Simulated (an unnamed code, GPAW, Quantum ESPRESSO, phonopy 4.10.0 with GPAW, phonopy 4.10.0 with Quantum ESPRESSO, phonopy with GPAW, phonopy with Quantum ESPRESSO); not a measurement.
# Cs2Ba (Fd-3m): frozen phonons in the unit cell

Is this structure of Cs2Ba (Fd-3m) stable at the zone centre, and do the programs agree?

Method: DFT PBE, plane waves, GBRV ultrasoft pseudopotentials (first level), in Quantum ESPRESSO 7.5.

Most raw output is cut from this account.

The structure was built from a prototype and need not be the compound's stable phase.

**1. Starting point**

It takes space group Fd-3m (No. 227, cubic). Conventional cell: a = 12.853 Å, b = 12.853 Å, c = 12.853 Å, α = 90.00°, β = 90.00°, γ = 90.00°. Nearest to Cs lie 6 Cs at 4.54 Å. Farther neighbours are not listed.

**2. A first look**

A cheap run with smearing and empty bands tells whether the crystal has a gap, which sets the smearing width and the k meshes later on.

This step: DFT PBE, scalar-relativistic, plane waves, PAW; PAW set soft_1 (unnamed code).

Input file input.yaml:

```yaml
crystal:
  lattice:
    - [-6.42649, 0.0, 6.42649]
    - [0.0, 6.42649, 6.42649]
    - [-6.42649, 6.42649, 0.0]
  atoms:
    - { symbol: Cs, position: [0.875, 0.375, 0.875] }
    - { symbol: Cs, position: [0.875, 0.875, 0.875] }
    - { symbol: Cs, position: [0.375, 0.875, 0.875] }
    - { symbol: Cs, position: [0.875, 0.875, 0.375] }
    - { symbol: Ba, position: [0.5, 0.5, 0.5] }
    - { symbol: Ba, position: [0.25, 0.25, 0.25] }
kpoints:
  mp_grid: { grid: [4, 4, 4] }
hamiltonian:
  xc: pbe
  pseudopotentials: { kind: paw, paw: { folder: soft_1 } }
scf:
  occupations: { method: gaussian, width: 0.1 }
output:
  forces: true
  stress: true
  eigenvalues: true
```

Started as:

```sh
> dft run input.yaml --threads 4 --pin off --max-ram 9216MiB --backend cpu --events-out ev --progress --plain --runs-dir out
```

It took 6 s on 4 threads of Arm Neoverse N1, shared host; peak memory 1 GiB.

Worked out from the results:

- pressure: 0.02848 GPa
- volume per atom: 88.47 Å³
- gap on the k-mesh: 0 eV

No gap opens on this mesh, so smearing is kept; the start stands at 0.028 GPa.

**3. Relaxing the cell, Quantum ESPRESSO PBE**

A level has its own equilibrium cell, which is sought here; levels that aren't relaxed below take the first one's cell. Plane waves with GBRV ultrasoft potentials: the basis doesn't move with the atoms and converges with the cutoff.

This step: DFT PBE, plane waves, GBRV ultrasoft pseudopotentials (Quantum ESPRESSO 7.5).

Input file relax.py:

```python
import os
import numpy as np
from ase.io import read, write
from ase.calculators.espresso import Espresso, EspressoProfile
from ase.constraints import FixSymmetry
from ase.optimize import BFGS
from ase.filters import FrechetCellFilter

def calculator(label):
    return Espresso(profile=EspressoProfile(command='mpirun -n 4 pw.x -nk 4', pseudo_dir=os.path.abspath('pseudo')), directory=label,
                    pseudopotentials={'Cs': 'Cs.upf', 'Ba': 'Ba.upf'}, kpts=(6, 6, 6),
                    input_data=dict(ecutwfc=54.0, ecutrho=324.0, occupations='smearing', smearing='fd', degauss=0.00735, conv_thr=1e-10,
                                    mixing_beta=0.7, electron_maxstep=200, tprnfor=True, tstress=True, disk_io='none'))

atoms = read('POSCAR')
atoms.set_constraint(FixSymmetry(atoms, symprec=1e-3))
atoms.calc = calculator('relax')
opt = BFGS(FrechetCellFilter(atoms), trajectory='relax.traj')
if not opt.run(fmax=0.002, steps=80):
    raise RuntimeError('relaxation not converged')
print('cell', atoms.cell.cellpar().round(4), 'volume per atom', round(atoms.get_volume() / len(atoms), 4))
```

Input file POSCAR:

```
Cs Ba
 1.0000000000000000
    -6.4264900000000003    0.0000000000000000    6.4264900000000003
     0.0000000000000000    6.4264900000000003    6.4264900000000003
    -6.4264900000000003    6.4264900000000003    0.0000000000000000
 Cs  Ba 
   4   2
Direct
  0.8749999999999999  0.3749999999999998  0.8750000000000001
  0.8749999999999999  0.8749999999999999  0.8750000000000001
  0.3749999999999998  0.8749999999999999  0.8750000000000001
  0.8750000000000001  0.8750000000000001  0.3749999999999999
  0.5000000000000000  0.5000000000000000  0.5000000000000000
  0.2500000000000000  0.2500000000000000  0.2500000000000000
```

Started as:

```sh
> python relax.py
```

Hardware: 4 MPI ranks.

The steps of the relaxation:

```tsv
step	energy less that of the first step (eV)	volume (Å³)
1	0.0000	530.83
2	0.0000	530.92
3	-0.0012	538.33
```

```tsv
conventional cell, symmetrised	before	after	change
a (Å)	12.853	12.913	+0.5 %
b (Å)	12.853	12.913	+0.5 %
c (Å)	12.853	12.913	+0.5 %
volume (Å³/atom)	88.47	89.72	+1.4 %
```

The relaxed structure:

```xyz
6
Lattice="-6.4566 0.0000 6.4566 0.0000 6.4566 6.4566 -6.4566 6.4566 0.0000" Properties=species:S:1:pos:R:3 pbc="T T T"
Cs  -11.2991    8.0708    8.0708
Cs  -11.2991   11.2991   11.2991
Cs   -8.0708   11.2991    8.0708
Cs   -8.0708    8.0708   11.2991
Ba   -6.4566    6.4566    6.4566
Ba   -3.2283    3.2283    3.2283
```

Worked out from the results:

* volume per atom: 89.72 Å³

The cutoff is raised for this step, since the stress converges more slowly than the forces and a low one would shrink the cell.

**4. Forces on displaced atoms, Quantum ESPRESSO PBE (own cell)**

At the zone centre all cells move alike, so single atoms of the unit cell are moved, by 0.02 Å along the few directions that symmetry leaves unlike.

Input file forces.py:

```python
import os
import numpy as np
from ase.io import read, write
from ase.calculators.espresso import Espresso, EspressoProfile
from glob import glob

def calculator(label):
    return Espresso(profile=EspressoProfile(command='mpirun -n 4 pw.x -nk 4', pseudo_dir=os.path.abspath('pseudo')), directory=label,
                    pseudopotentials={'Cs': 'Cs.upf', 'Ba': 'Ba.upf'}, kpts=(6, 6, 6),
                    input_data=dict(ecutwfc=40.0, ecutrho=240.0, occupations='smearing', smearing='fd', degauss=0.00735, conv_thr=1e-10,
                                    mixing_beta=0.7, electron_maxstep=200, tprnfor=True, tstress=False, disk_io='none'))

forces = []
for name in sorted(glob('POSCAR-*')):
    atoms = read(name, format='vasp')
    atoms.calc = calculator(name.replace('POSCAR', 'disp'))
    forces.append(atoms.get_forces())
    print(name, 'energy', round(atoms.get_potential_energy(), 6), 'eV  largest force', round(float(abs(forces[-1]).max()), 5), 'eV/A', flush=True)
np.save('forces.npy', np.array(forces))
```

Input file POSCAR:

```
Cs Ba
 1.0000000000000000
    -6.4566404999999998    0.0000000000000000    6.4566404999999989
     0.0000000000000000    6.4566404999999998    6.4566404999999989
    -6.4566405000000007    6.4566405000000007    0.0000000000000000
 Cs  Ba 
   4   2
Direct
  0.8749999999999998  0.3749999999999999  0.8750000000000000
  0.8749999999999998  0.8749999999999998  0.8750000000000000
  0.3749999999999999  0.8749999999999998  0.8750000000000000
  0.8750000000000000  0.8750000000000000  0.3750000000000000
  0.5000000000000000  0.5000000000000000  0.5000000000000000
  0.2500000000000000  0.2500000000000000  0.2500000000000000
```

Input file displace.py:

```python
import phonopy
from phonopy.interface.calculator import read_crystal_structure, write_supercells_with_displacements

cell, info = read_crystal_structure('POSCAR', interface_mode='vasp')
ph = phonopy.Phonopy(cell, supercell_matrix=[1, 1, 1], primitive_matrix='P')
ph.generate_displacements(distance=0.02)
write_supercells_with_displacements('vasp', ph.supercell, ph.supercells_with_displacements)
ph.save('phonopy_disp.yaml')
print(len(ph.supercells_with_displacements), 'displaced supercells of', len(ph.supercell), 'atoms')
```

Started as:

```sh
> python displace.py
> python forces.py
```

The largest force components lie between 0.0051 and 0.011 eV/Å. The forces are taken at 40 Ry, well under the cutoff of the relaxation, so they carry a larger basis error.

**5. From forces to phonons, Quantum ESPRESSO PBE (own cell)**

Forces over shifts give the constants, symmetry fills in the rest, and the drift of the forces is removed so that the acoustic modes vanish at Γ.

Input file phonons.py:

```python
import numpy as np
import phonopy

ph = phonopy.load('phonopy_disp.yaml', produce_fc=False, is_nac=False)
f = np.load('forces.npy')
ph.forces = f - f.mean(axis=1, keepdims=True)
ph.produce_force_constants()
ph.symmetrize_force_constants()
ph.run_qpoints([[0, 0, 0]])
print('THz', np.round(ph.qpoints.frequencies[0], 3))
ph.set_irreps([0, 0, 0], degeneracy_tolerance=0.05)
ph.show_irreps()
```

Started as:

```sh
> python phonons.py
```

Worked out from the results:

- highest optical zone-centre mode (no LO-TO term): 67.06 cm⁻¹
- lowest optical zone-centre mode: 9.05 cm⁻¹

No LO-TO term; unit eigenvectors of the mass-weighted matrix. Modes at Γ, with each element's share of the kinetic energy:

```tsv
mode	frequency (cm⁻¹)	symmetry	Cs %	Ba %
1	0.0	T1u	66	34
2	0.0	T1u	66	34
3	0.0	T1u	66	34
4	9.1	T2u	100	0
5	9.1	T2u	100	0
6	9.1	T2u	100	0
7	26.3	T2g	0	100
8	26.3	T2g	0	100
9	26.3	T2g	0	100
10	30.7	T1u	43	57
11	30.7	T1u	43	57
12	30.7	T1u	43	57
13	36.8	Eu	100	0
14	36.8	Eu	100	0
15	47.9	T1u	91	9
16	47.9	T1u	91	9
17	47.9	T1u	91	9
18	67.1	A2u	100	0
```

Displacements in mode 8 (26.3 cm⁻¹), the largest set to 1:
```
Cs1  0.00  0.00  0.00
Cs2  0.00  0.00  0.00
Cs3  0.00  0.00  0.00
Cs4  0.00  0.00  0.00
Ba5 -0.02 -0.57  1.00
Ba6  0.02  0.57 -1.00
```

Displacements in mode 18 (67.1 cm⁻¹), the largest set to 1:
```
Cs1  1.00  1.00  1.00
Cs2  1.00 -1.00 -1.00
Cs3 -1.00 -1.00  1.00
Cs4 -1.00  1.00 -1.00
Ba5  0.00  0.00  0.00
Ba6  0.00  0.00  0.00
```

The lowest optical mode at Γ lies at 9 cm⁻¹.

**6. Relaxing the cell, GPAW PBE**

A level has its own equilibrium cell, which is sought here; levels that aren't relaxed below take the first one's cell. Plane waves don't move with the atoms and converge with the cutoff; the PAW setups add fixed atomic parts.

This step: DFT PBE, scalar-relativistic, plane waves, GPAW PAW setups (GPAW 26.7.0).

Input file relax.py:

```python
import os
import numpy as np
from ase.io import read, write
from gpaw import GPAW, PW, FermiDirac
from ase.constraints import FixSymmetry
from ase.optimize import BFGS
from ase.filters import FrechetCellFilter

def calculator(label):
    return GPAW(mode=PW(650), xc='PBE', kpts={'size': (6, 6, 6), 'gamma': True}, occupations=FermiDirac(0.1),
                convergence={'forces': 1e-4, 'density': 1e-7}, maxiter=200, txt=label + '.txt')

atoms = read('POSCAR')
atoms.set_constraint(FixSymmetry(atoms, symprec=1e-3))
atoms.calc = calculator('relax')
opt = BFGS(FrechetCellFilter(atoms), trajectory='relax.traj')
if not opt.run(fmax=0.002, steps=80):
    raise RuntimeError('relaxation not converged')
print('cell', atoms.cell.cellpar().round(4), 'volume per atom', round(atoms.get_volume() / len(atoms), 4))
```

POSCAR is that of step 4.

Started as:

```sh
> mpirun -n 4 gpaw python relax.py
```

Hardware: 4 MPI ranks.

Little changed from the start: no atom moved by 0.005 Å and no cell edge by 0.1 %.

Its volume is that of the first level within 0.05 %. The cutoff is raised for this step, since the stress converges more slowly than the forces and a low one would shrink the cell.

**7. Displaced cells, GPAW PBE (own cell)**

Input file forces.py:

```python
import os
import numpy as np
from ase.io import read, write
from gpaw import GPAW, PW, FermiDirac
from glob import glob
from ase.parallel import parprint, world

def calculator(label):
    return GPAW(mode=PW(500), xc='PBE', kpts={'size': (6, 6, 6), 'gamma': True}, occupations=FermiDirac(0.1),
                convergence={'forces': 1e-4, 'density': 1e-7}, maxiter=200, txt=label + '.txt')

forces = []
for name in sorted(glob('POSCAR-*')):
    atoms = read(name, format='vasp')
    atoms.calc = calculator(name.replace('POSCAR', 'disp'))
    forces.append(atoms.get_forces())
    parprint(name, 'energy', round(atoms.get_potential_energy(), 6), 'eV  largest force', round(float(abs(forces[-1]).max()), 5), 'eV/A', flush=True)
if world.rank == 0:
    np.save('forces.npy', np.array(forces))
```

POSCAR is that of step 6.

displace.py is that of step 4.

Started as:

```sh
> python displace.py
> mpirun -n 4 gpaw python forces.py
```

Worked out from the results:

```yaml
net_force_left_over_by_displaced_cell: 0, 0 eV/Å
```

The largest force components lie between 0.0052 and 0.012 eV/Å.

**8. Force constants by phonopy, GPAW PBE (own cell)**

phonons.py is that of step 5.

Started as:

```sh
> python phonons.py
```

Worked out from the results:

```yaml
highest_optical_zone_centre_mode_no_lo_to_term: 67.34 cm⁻¹
lowest_optical_zone_centre_mode: 9.17 cm⁻¹
```

No LO-TO term; unit eigenvectors of the mass-weighted matrix. The modes at Γ (shares of kinetic energy by element, %):

```tsv
mode	frequency (cm⁻¹)	symmetry	Cs %	Ba %
1	0.0	T1u	66	34
2	0.0	T1u	66	34
3	0.0	T1u	66	34
4	9.2	T2u	100	0
5	9.2	T2u	100	0
6	9.2	T2u	100	0
7	26.5	T2g	0	100
8	26.5	T2g	0	100
9	26.5	T2g	0	100
10	30.8	T1u	43	57
11	30.8	T1u	43	57
12	30.8	T1u	43	57
13	36.9	Eu	100	0
14	36.9	Eu	100	0
15	48.1	T1u	91	9
16	48.1	T1u	91	9
17	48.1	T1u	91	9
18	67.3	A2u	100	0
```

The highest optical mode goes from 67.1 cm⁻¹ in the first level to 67.3 cm⁻¹ in its own cell, of the same volume.

**9. Side by side: Quantum ESPRESSO PBE GBRV ultrasoft 40 (own cell) and GPAW PBE 500 (own cell)**

Modes are matched by rank at each shared wavevector, so modes of unlike symmetry can be paired where their order differs.

Worked out from the results:

| Item | Value |
| --- | --- |
| root-mean-square difference | 0.15 cm⁻¹ |
| largest difference | 0.28 cm⁻¹ |

The 12 of 15 modes that differ most. Frequencies side by side:

```tsv
q (reciprocal lattice)	mode	Quantum ESPRESSO PBE GBRV ultrasoft 40 (own cell) (cm⁻¹)	GPAW PBE 500 (own cell) (cm⁻¹)
0 0 0	4	9.05	9.17
0 0 0	5	9.05	9.17
0 0 0	6	9.05	9.17
0 0 0	7	26.34	26.5
0 0 0	8	26.34	26.5
0 0 0	9	26.34	26.5
0 0 0	10	30.67	30.78
0 0 0	11	30.67	30.78
0 0 0	15	47.91	48.07
0 0 0	16	47.91	48.07
0 0 0	17	47.91	48.07
0 0 0	18	67.06	67.34
```

The largest difference on the solved modes is 0.28 cm⁻¹, 0.42 % of the first level's highest frequency.

**10. The ladder**

Results are set side by side.

Optical modes at the zone centre, no LO-TO term. Levels:

```tsv
level	volume (Å³/atom)	highest (cm⁻¹)	median (cm⁻¹)	lowest optical (cm⁻¹)	imaginary modes
Quantum ESPRESSO PBE GBRV ultrasoft 40 (own cell)	89.72	67.1	30.7	9.1	0
GPAW PBE 500 (own cell)	89.72	67.3	30.8	9.2	0
```

The highest mode spans 67.1 to 67.3 cm⁻¹ over the rows.

**11. Outcome**

```json
{"space group after relaxation": "Fd-3m", "highest and lowest optical mode, Quantum ESPRESSO PBE GBRV ultrasoft 40 (own cell)": "67 and 9 cm⁻¹", "highest and lowest optical mode, GPAW PBE 500 (own cell)": "67 and 9 cm⁻¹", "highest optical zone-centre mode (no LO-TO term) (first level)": "67.1 cm⁻¹"}
```

What this shows: With Quantum ESPRESSO PBE the optical modes of Cs2Ba at the zone centre run from 9 to 67 cm⁻¹, so it is stable at Γ. Each in its own relaxed cell, GPAW PBE 500 misses Quantum ESPRESSO PBE GBRV ultrasoft 40 by 0.22 % of its highest frequency (root mean square). Where modes are paired by rank, a crossing of modes can hide larger changes than these shares show. No row of the table has an imaginary mode at the zone centre; other wavevectors were not solved. These are harmonic frequencies at zero temperature: anharmonic shifts and linewidths and thermal expansion are left out. Spin-orbit coupling is left out, which can matter for the heavy elements here. In a metal the frequencies hang on the k mesh and the smearing, most of all near Kohn anomalies. The structure is a hypothetical one, built on a prototype. The electrons are smeared by 0.1 eV in the forces, which acts like an electron temperature; in a metal or semimetal, modes can move by several per cent with it and with the k mesh.

[Host names and launcher messages were left out of these logs when they were recorded.]

[Logs are printed without paths, hosts, clocks, repeated set-up lines and the standing remarks that a program may print on its own settings, such as how far it seeks lower states.]

[Hosts, paths, dates, database ids (printed as entryN), source tags and the programs' standing remarks are cut or masked in the printed files.]
